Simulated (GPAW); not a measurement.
# Core-hole calculation of the Se K edge in zinc-blende (ZnSe)₁₋ₓ(BeSe)ₓ at x = 0.875, part 2 of 3

Aim: the Se K edge in zinc-blende (ZnSe)₁₋ₓ(BeSe)ₓ at x = 0.875, one member of a composition series.

GPAW 26.7.0; X-ray absorption from dipole matrix elements to empty bands, plane-wave PAW PBE.

So far. Step 3 (The field without a hole): The mesh shows a gap of 2.58 eV. The excited electron is kept all the same, so that all members of the series, with or without a gap, are treated alike.

## 5. Spectrum with XCH, Se atom 2

The holes are 7.4 Å apart. In GPAW the data set carries the hole's charge, so charge=0 means a charged cell and charge=-1 a neutral one. The excited electron is kept in the cell, where it fills the lowest empty states and screens the hole. After the field has converged, empty bands are computed with the density fixed and the dipole matrix elements are summed.

The absorber has 3 Be at 2.21 Å and 1 Zn at 2.37 Å (distorted tetrahedral).

xas.py

```python
import numpy as np
from ase import Atoms
from ase.parallel import parprint, paropen
from gpaw import GPAW, PW, FermiDirac, Mixer, MixerDif, setup_paths
from gpaw.test import gen
setup_paths.insert(0, '.')
gen('Se', name='fch1s', xcname='PBE', corehole=(1, 0, 1), write_xml=True)
from gpaw.mpi import world
world.barrier()

atoms = Atoms('BeSeBeSeBeSeBeSeZnSeBeSeBeSeBeSe',
    cell=[[0, 5.205125, 5.205125],
     [5.205125, 0, 5.205125],
     [5.205125, 5.205125, 0]],
    scaled_positions=[[0.999083, 0.000219, 0.9994506],
     [0.1040615, 0.1311719, 0.1322033],
     [0.9996213, 0.9997466, 0.5006009],
     [0.1253481, 0.1249392, 0.6246693],
     [0.9998496, 0.4991197, 0.0014976],
     [0.1247682, 0.6251167, 0.1252643],
     [0.9998883, 0.4999846, 0.5003449],
     [0.1239818, 0.6247952, 0.6261494],
     [0.4991451, 0.0008073, 0.0002943],
     [0.6309199, 0.1321176, 0.1318333],
     [0.5005722, 0.000044, 0.5004595],
     [0.6311622, 0.1328931, 0.6052134],
     [0.4997698, 0.5007684, 0.9987313],
     [0.6313715, 0.6058342, 0.1307612],
     [0.4987289, 0.5014303, 0.4988238],
     [0.6250294, 0.6253186, 0.6240495]],
    pbc=True)
atoms.calc = calc = GPAW(legacy_gpaw=True, mode=PW(400, force_complex_dtype=True), xc='PBE', setups={1: 'fch1s'},
    kpts={'size': (3, 3, 3), 'gamma': True}, occupations=FermiDirac(0.04),
    charge=-1, mixer=Mixer(0.1, 5, 50), maxiter=150,
    convergence={'density': 0.0001, 'eigenstates': 1e-6}, txt='scf.txt')
energy = atoms.get_potential_energy() + calc.get_reference_energy()
ef = calc.get_fermi_level()
out = dict(energy=energy, fermi=ef, forces=atoms.get_forces().tolist())
parprint(f'all-electron energy {energy:.4f} eV, Fermi level {ef:.4f} eV')
ev = np.array([[calc.get_eigenvalues(k, s) for k in range(len(calc.get_ibz_k_points()))] for s in range(calc.get_number_of_spins())])
out['homo'], out['lumo'], out['counts'] = ev[ev < ef].max(), ev[ev > ef].min(), sorted(set((ev < ef).sum((0, 2)).tolist()))
out['filled'] = (ev[:, 0] < ef).sum(1).tolist()

from ase.units import Ha
from gpaw.xas import dipole_matrix_elements
nb = int(calc.get_number_of_electrons() / 2) + 145
top, nb = nb, nb + 8 + nb // 12
nscf = calc.fixed_density(kpts={'size': (4, 4, 4), 'gamma': True}, nbands=nb,
    convergence={'bands': top, 'eigenstates': 5e-3}, maxiter=60, txt='nscf.txt')
cell = atoms.cell.array
ops = [cell.T @ U.T @ np.linalg.inv(cell.T) for U in nscf.wfs.kd.symmetry.op_scc]
filled = [37]  # bands filled in the ground state, by spin
E = np.arange(-6, 30, 0.1)
fwhm = np.interp(E, [4, 25], [2.33, 3.5])
Y, X, zero, highest = 0, 0, 1e9, 1e9
for spin in range(nscf.get_number_of_spins()):
    wfs = nscf.wfs
    mine = wfs.bd.get_slice()  # this rank's bands
    A = dipole_matrix_elements(wfs.setups[1])
    eps = np.zeros((wfs.kd.nibzkpts, nb))
    d = np.zeros((3, A.shape[1], wfs.kd.nibzkpts, nb), complex)
    for kpt in wfs.kpt_u:
        if kpt.s == spin and 1 in kpt.P_ani:
            eps[kpt.k, mine] = kpt.eps_n * Ha
            d[:, :, kpt.k, mine] = (kpt.weight * wfs.nspins / 2) ** 0.5 * np.inner(A, kpt.P_ani[1])
    world.sum(eps)
    world.sum(d)
    T = np.einsum('amkn,bmkn->abkn', d, d.conj()).real
    T = sum(np.einsum('ai,ijkn,bj->abkn', R, T, R) for R in ops) / len(ops)
    empty = np.ones_like(eps, bool) & (np.arange(nb) >= filled[spin])
    zero, highest = min(zero, eps[empty].min()), min(highest, eps[:, top - 1].min())
    lines = [(eps, T, empty)] if spin == 0 else lines + [(eps, T, empty)]
for eps, T, empty in lines:
    f = np.einsum('aakn->akn', T).reshape(3, -1)
    x = eps.ravel() - zero
    w = np.interp(x, E, fwhm) / 2.35482
    g = np.exp(-0.5 * ((E[:, None] - x) / w) ** 2) / (w * (2 * np.pi) ** 0.5)
    Y = Y + (f * empty.ravel()) @ g.T
    X = X + (f * ~empty.ravel()) @ g.T
out.update(E=E.round(2).tolist(), xas=Y.tolist(), xes=X.tolist(), zero=zero, valid=highest - zero, nk=len(eps), nb=nb)
for i in range(0, len(E), 10):
    parprint(f'{E[i]:7.2f}', *(f'{v:10.3e}' for v in Y[:, i]))
import json
with paropen('out.json', 'w') as f:
    json.dump(out, f)
```

Run with:

```console
OMP_NUM_THREADS=1 mpirun -n 4 gpaw python xas.py
```

Numbers of over 12 decimals in the logs are rounded to 6 here.

Log:

```text
Input parameters:
  charge: -1
  convergence: {density: 0.0001,
                eigenstates: 1e-06}
  kpts: {gamma: True,
         size: (3, 3, 3)}
  maxiter: 150
  mixer: {backend: pulay,
          beta: 0.1,
          method: separate,
          nmaxold: 5,
          weight: 50}
  mode: {ecut: 400.0,
         force_complex_dtype: True,
         name: pw}
  occupations: {fixmagmom: False,
                name: fermi-dirac,
                width: 0.04}
  setups: {1: fch1s}
  xc: PBE

Initialize ...

[... PAW data sets ...]

Reference energy: -567773.571603  # eV

Spin-paired calculation

[... convergence settings ...]
Symmetries present (total): 1
  [... symmetry matrices ...]

27 k-points: 3 x 3 x 3 Monkhorst-Pack grid
14 k-points in the irreducible part of the Brillouin zone
       k-points in crystal coordinates                weights
   0:     0.00000000    0.00000000    0.00000000          1/27
   1:     0.00000000    0.00000000    0.33333333          2/27
   2:     0.00000000    0.33333333   -0.33333333          2/27
   3:     0.00000000    0.33333333    0.00000000          2/27
   4:     0.00000000    0.33333333    0.33333333          2/27
   5:     0.33333333   -0.33333333   -0.33333333          2/27
   6:     0.33333333   -0.33333333    0.00000000          2/27
   7:     0.33333333   -0.33333333    0.33333333          2/27
   8:     0.33333333    0.00000000   -0.33333333          2/27
   9:     0.33333333    0.00000000    0.00000000          2/27
          ...
  13:     0.33333333    0.33333333    0.33333333          2/27

Wave functions: Plane wave expansion
  Cutoff energy: 400.000 eV
  Number of coefficients (min, max): 5065, 5118
  Pulay-stress correction: 0.000000 eV/Ang^3 (de/decut=0.000000)
  Using FFTW library
  Wavefunction extrapolation:
    Improved wavefunction reuse through dual PAW basis

Occupation numbers: Fermi-Dirac:
  width: 0.0400  # eV

Eigensolver
   Davidson(niter=2)

Densities:
  Coarse grid: 35*35*35 grid
  Fine grid: 70*70*70 grid
  Total Charge: 0.000000

Density mixing:
  Method: separate
  Backend: pulay
  Linear mixing parameter: 0.1
  old densities: 5
  Width of damping distribution: 1.1
  Damping of long wavelength oscillations: 50

[... Hamiltonian set-up ...]
Number of atoms: 16
Number of atomic orbitals: 69
Number of bands in calculation: 49
Number of valence electrons: 75
Bands to converge: occupied

... initialized

Initializing position-dependent things.

Density initialized from atomic densities
Creating initial wave functions:
  49 bands from LCAO basis set

                              Be

                        Be

                Be       Be
                          Se
                  Se          Be
                      Be
                    Se
            Se           Se
                Be
                 Se
        Zn
                  Se
          Se

Atomic positions and initial magnetic moments

Positions:
   0 Be     5.203405   10.402617    5.201492    ( 0.0000,  0.0000,  0.0000)
   1 Se     1.370901    1.229788    1.224419    ( 0.0000,  0.0000,  0.0000)
   2 Be     7.809496    7.808844   10.406960    ( 0.0000,  0.0000,  0.0000)
   3 Se     3.901806    3.903934    1.302777    ( 0.0000,  0.0000,  0.0000)
   4 Be     2.605776    5.212137    7.802323    ( 0.0000,  0.0000,  0.0000)
   5 Se     3.905827    1.301450    3.903245    ( 0.0000,  0.0000,  0.0000)
   6 Be     5.206840    7.808901    7.807026    ( 0.0000,  0.0000,  0.0000)
[...]
13 Se     3.834071    3.966996    6.439810    ( 0.0000,  0.0000,  0.0000)
  14 Be     5.206448    5.192386    5.205954    ( 0.0000,  0.0000,  0.0000)
  15 Se     6.503117    6.501612    6.508218    ( 0.0000,  0.0000,  0.0000)

Unit cell:
           periodic     x           y           z      points  spacing
  1. axis:    yes    0.000000    5.205125    5.205125    35     0.1717
  2. axis:    yes    5.205125    0.000000    5.205125    35     0.1717
  3. axis:    yes    5.205125    5.205125    0.000000    35     0.1717

  Lengths:   7.361158   7.361158   7.361158
  Angles:   60.000000  60.000000  60.000000

Effective grid spacing dv^(1/3) = 0.1874

iter:   1   -76.731485
iter:   2   -76.073394   -1.03  -1.04
iter:   3   -75.019009   -1.18  -1.09
iter:   4   -74.974308   -2.40  -1.35
iter:   5   -75.018643   -2.18  -1.44
iter:   6   -74.984761   -2.62  -2.02
iter:   7   -74.966213   -3.11  -2.11
iter:   8   -74.963244c  -4.23  -2.38
iter:   9   -74.962184c  -4.13  -2.47
iter:  10   -74.961933c  -4.87  -2.97
iter:  11   -74.961914c  -5.75  -3.26
iter:  12   -74.961888c  -5.65  -3.35
iter:  13   -74.961874c  -6.41c -3.64
iter:  14   -74.961874c  -6.73c -3.69
iter:  15   -74.961873c  -7.46c -3.98
iter:  16   -74.961871c  -7.06c -4.14c

Converged after 16 iterations.

Dipole moment: (-29.960045, -33.119837, -33.154096) |e|*Ang

Energy contributions relative to reference atoms: (reference = -567773.571603)

Kinetic:       +126.357436
Potential:     -115.249432
External:        +0.000000
XC:             -85.101963
Entropy (-ST):   -0.028923
Local:           -0.953451
SIC:             +0.000000
--------------------------
Free energy:    -74.976332
Extrapolated:   -74.961871

Showing only first 2 kpts
 Kpt  Band  Eigenvalues  Occupancy
  0    35      4.81532    2.00000
  0    36      4.81875    2.00000
  0    37      7.18505    2.00000
  0    38      7.37937    2.00000

  1    35      4.38580    2.00000
  1    36      4.50910    2.00000
  1    37      7.93117    1.24649
[...]
Fermi level: 7.95130

No gap
No difference between direct/indirect transitions

Forces in eV/Ang:
  0 Be   -0.75599   -0.69992   -0.70549
  1 Se    0.24633   -0.24896   -0.25486
  2 Be    0.71730    0.75407   -0.70241
  3 Se    0.02380   -0.01462    0.04814
  4 Be    0.70558   -0.72529    0.76757
  5 Se    0.01097    0.05226   -0.01223
  6 Be    0.01136   -0.02605   -0.02374
[...]
13 Se   -0.11407    0.11201   -0.09605
 14 Be    0.04620    0.05455    0.02877
 15 Se   -0.00247    0.01491    0.00512
Scalar-relativistic atomic PBE calculation for Se (Selenium, Z=34)
Core hole in 1s state (1s occupation: 1.0)
600 radial gridpoints.
|------------------------------------------------|
|------------------------------------------------|
[... the atom generator's iteration count ...]

Energy contributions:
-------------------------
Kinetic:    +1995.332652
XC:           -77.338929
Potential:  -3880.415820
-------------------------
Total:      -1962.422097

state      eigenvalue         ekin         rmax
-----------------------------------------------
1s^1.0 :  -474.645999   596.265971        0.029
2s^2.0 :   -62.888667   119.745014        0.161
2p^6.0 :   -56.461753   117.818727        0.128
3s^2.0 :    -8.979962    28.652734        0.489
3p^6.0 :    -6.776424    26.375695        0.482
3d^10.0:    -2.889029    21.572423        0.430
4s^2.0 :    -1.099374     4.413458        1.422
4p^4.0 :    -0.643622     3.138376        1.627
-----------------------------------------------
(units: Bohr and Hartree)

Generating PAW setup
Kinetic energy of the core from tauc = 1996.400626
Cutoffs:
rc(s)=1.600
rc(p)=1.900
rc(d)=1.600
rc(vbar)=1.440
rc(comp)=1.600
rc(nct)=1.900

Kinetic energy of the core states: 1973.952231
Charge: 1.0
Core electrons: 27.0
Valence electrons: 6.0
Pseudo-core charge: 0.683671
Shape function alpha=3.906
Pseudo-electron charge 7.110734
state    eigenvalue         norm
--------------------------------
4s(2) :    -1.099374     1.141074
*s    :    -0.099374
4p(4) :    -0.643622     1.036229
*p    :     0.356378
*d    :     0.000000
--------------------------------

Diagonalizing with gridspacing h=0.050

state   all-electron     PAW
-------------------------------
4s:      -1.099374    -1.100023
4p:      -0.643622    -0.644201
*d:                   -0.133486
*f:                   -0.018142
-------------------------------
all-electron energy -567848.5335 eV, Fermi level 7.9513 eV
[...]
27.00  7.421e-08  7.413e-08  7.406e-08
  28.00  7.477e-08  7.462e-08  7.455e-08
  29.00  7.622e-08  7.595e-08  7.588e-08
```

It took 2.5 min on 4 MPI ranks of Intel Xeon Platinum 8488C (Sapphire Rapids), shared host; peak memory 0.57 GiB.

The Se K spectrum, Se atom 2, excited-electron core hole (neutral cell) (energy from the bottom of the conduction band, which holds the excited electron; intensity scaled to a mean of 1 over the first 20 eV):

| E (eV) | intensity |
| --- | --- |
| -2.0 | 0.00 |
| -1.5 | 0.01 |
| -1.0 | 0.03 |
| -0.5 | 0.07 |
| 0.0 | 0.17 |
| 0.5 | 0.33 |
| 1.0 | 0.55 |
| 1.5 | 0.79 |
| 2.0 | 1.02 |
| 2.5 | 1.21 |
| 3.0 | 1.38 |
| 3.5 | 1.51 |
| 4.0 | 1.58 |
| 4.5 | 1.57 |
| 5.0 | 1.50 |
| 5.5 | 1.44 |
| 6.0 | 1.41 |
| 6.5 | 1.40 |
| 7.0 | 1.38 |
| 7.5 | 1.31 |
| 8.0 | 1.23 |
| 8.5 | 1.16 |
| 9.0 | 1.10 |
| 9.5 | 1.05 |
| 10.0 | 1.00 |
| 10.5 | 0.94 |
| 11.0 | 0.91 |
| 11.5 | 0.89 |
| 12.0 | 0.89 |
| 12.5 | 0.89 |
| 13.0 | 0.88 |
| 13.5 | 0.85 |
| 14.0 | 0.83 |
| 14.5 | 0.80 |
| 15.0 | 0.77 |
| 15.5 | 0.75 |
| 16.0 | 0.73 |
| 16.5 | 0.73 |
| 17.0 | 0.73 |
| 17.5 | 0.74 |
| 18.0 | 0.75 |
| 18.5 | 0.77 |
| 19.0 | 0.77 |
| 19.5 | 0.77 |
| 20.0 | 0.77 |
| 20.5 | 0.76 |
| 21.0 | 0.75 |
| 21.5 | 0.74 |
| 22.0 | 0.74 |
| 22.5 | 0.74 |
| 23.0 | 0.74 |
| 23.5 | 0.74 |
| 24.0 | 0.75 |
| 24.5 | 0.76 |
| 25.0 | 0.77 |
| 25.5 | 0.78 |
| 26.0 | 0.78 |
| 26.5 | 0.78 |

Main maxima below 26 eV (height): 4.2 eV (1.58) and 19.4 eV (0.77). A K edge sees empty p states on the absorber.

The energy difference (zero at 12695 eV) isn't read as a photon energy: for so heavy an absorber the terms left out (the hole's spin, the functional's error) amount to tens of eV or more.

## 6. Cell without a hole, the energy reference

The absorbing element, whose data set is made anew, changes for the next run, so it gets a reference energy of its own.

scf.py

```python
import numpy as np
from ase import Atoms
from ase.parallel import parprint, paropen
from gpaw import GPAW, PW, FermiDirac, Mixer, MixerDif, setup_paths
from gpaw.test import gen
setup_paths.insert(0, '.')
gen('Zn', name='nch1s', xcname='PBE', corehole=(1, 0, 0), write_xml=True)
from gpaw.mpi import world
world.barrier()

atoms = Atoms('BeSeBeSeBeSeBeSeZnSeBeSeBeSeBeSe',
    cell=[[0, 5.205125, 5.205125],
     [5.205125, 0, 5.205125],
     [5.205125, 5.205125, 0]],
    scaled_positions=[[0.999083, 0.000219, 0.9994506],
     [0.1040615, 0.1311719, 0.1322033],
     [0.9996213, 0.9997466, 0.5006009],
     [0.1253481, 0.1249392, 0.6246693],
     [0.9998496, 0.4991197, 0.0014976],
     [0.1247682, 0.6251167, 0.1252643],
     [0.9998883, 0.4999846, 0.5003449],
     [0.1239818, 0.6247952, 0.6261494],
     [0.4991451, 0.0008073, 0.0002943],
     [0.6309199, 0.1321176, 0.1318333],
     [0.5005722, 0.000044, 0.5004595],
     [0.6311622, 0.1328931, 0.6052134],
     [0.4997698, 0.5007684, 0.9987313],
     [0.6313715, 0.6058342, 0.1307612],
     [0.4987289, 0.5014303, 0.4988238],
     [0.6250294, 0.6253186, 0.6240495]],
    pbc=True)
atoms.calc = calc = GPAW(legacy_gpaw=True, mode=PW(400, force_complex_dtype=True), xc='PBE', setups={8: 'nch1s'},
    kpts={'size': (3, 3, 3), 'gamma': True}, occupations=FermiDirac(0.02),
    charge=0, mixer=Mixer(0.1, 5, 50), maxiter=150,
    convergence={'density': 0.0001, 'eigenstates': 1e-6}, txt='scf.txt')
energy = atoms.get_potential_energy() + calc.get_reference_energy()
ef = calc.get_fermi_level()
out = dict(energy=energy, fermi=ef, forces=atoms.get_forces().tolist())
parprint(f'all-electron energy {energy:.4f} eV, Fermi level {ef:.4f} eV')
ev = np.array([[calc.get_eigenvalues(k, s) for k in range(len(calc.get_ibz_k_points()))] for s in range(calc.get_number_of_spins())])
out['homo'], out['lumo'], out['counts'] = ev[ev < ef].max(), ev[ev > ef].min(), sorted(set((ev < ef).sum((0, 2)).tolist()))
out['filled'] = (ev[:, 0] < ef).sum(1).tolist()
import json
with paropen('out.json', 'w') as f:
    json.dump(out, f)
```

Run with:

```console
OMP_NUM_THREADS=1 mpirun -n 4 gpaw python scf.py
```

Log:

```text
Input parameters:
  convergence: {density: 0.0001,
                eigenstates: 1e-06}
  kpts: {gamma: True,
         size: (3, 3, 3)}
  maxiter: 150
  mixer: {backend: pulay,
          beta: 0.1,
          method: separate,
          nmaxold: 5,
          weight: 50}
  mode: {ecut: 400.0,
         force_complex_dtype: True,
         name: pw}
  occupations: {fixmagmom: False,
                name: fermi-dirac,
[...]
*s    :     0.780349
4p(0) :    -0.041035     1.007410
*p    :     0.958965
3d(10):    -0.372700     0.153765
*d    :     0.627300
--------------------------------

Diagonalizing with gridspacing h=0.050

state   all-electron     PAW
-------------------------------
4s:      -0.219651    -0.219820
4p:      -0.041035    -0.041071
3d:      -0.372700    -0.373322
*f:                    0.071886
-------------------------------
all-electron energy -580543.9576 eV, Fermi level 5.9260 eV
[key lines of the parts left out:]
Converged after 16 iterations.
Dipole moment: (-28.959878, -31.920659, -31.953112) |e|*Ang
Free energy:    -67.078415
Fermi level: 5.92600
```

Elapsed: 26 s, on 4 MPI ranks; peak memory 0.29 GiB.

Reference energy: -580543.958 eV with the cores included.

[end of part 2 of 3]

[Banner, clock and machine lines of the logs are left out without a mark of their own.]

[Logs are printed without paths, hosts, clocks, repeated set-up lines and the standing remarks that a program may print on its own settings, such as how far it seeks lower states.]

[Hosts, paths, dates, database ids (printed as entryN), source tags and the programs' standing remarks are cut or masked in the printed files.]

[Lists of maxima count a maximum above −3 eV only where it reaches 4 % of the highest in the window and stands out from its surroundings by 2 % of it (1.5 % where it reaches 55 %); shoulders and weaker maxima are passed over, and of the rest the first, up to two pre-edge ones and the few strongest are named.]
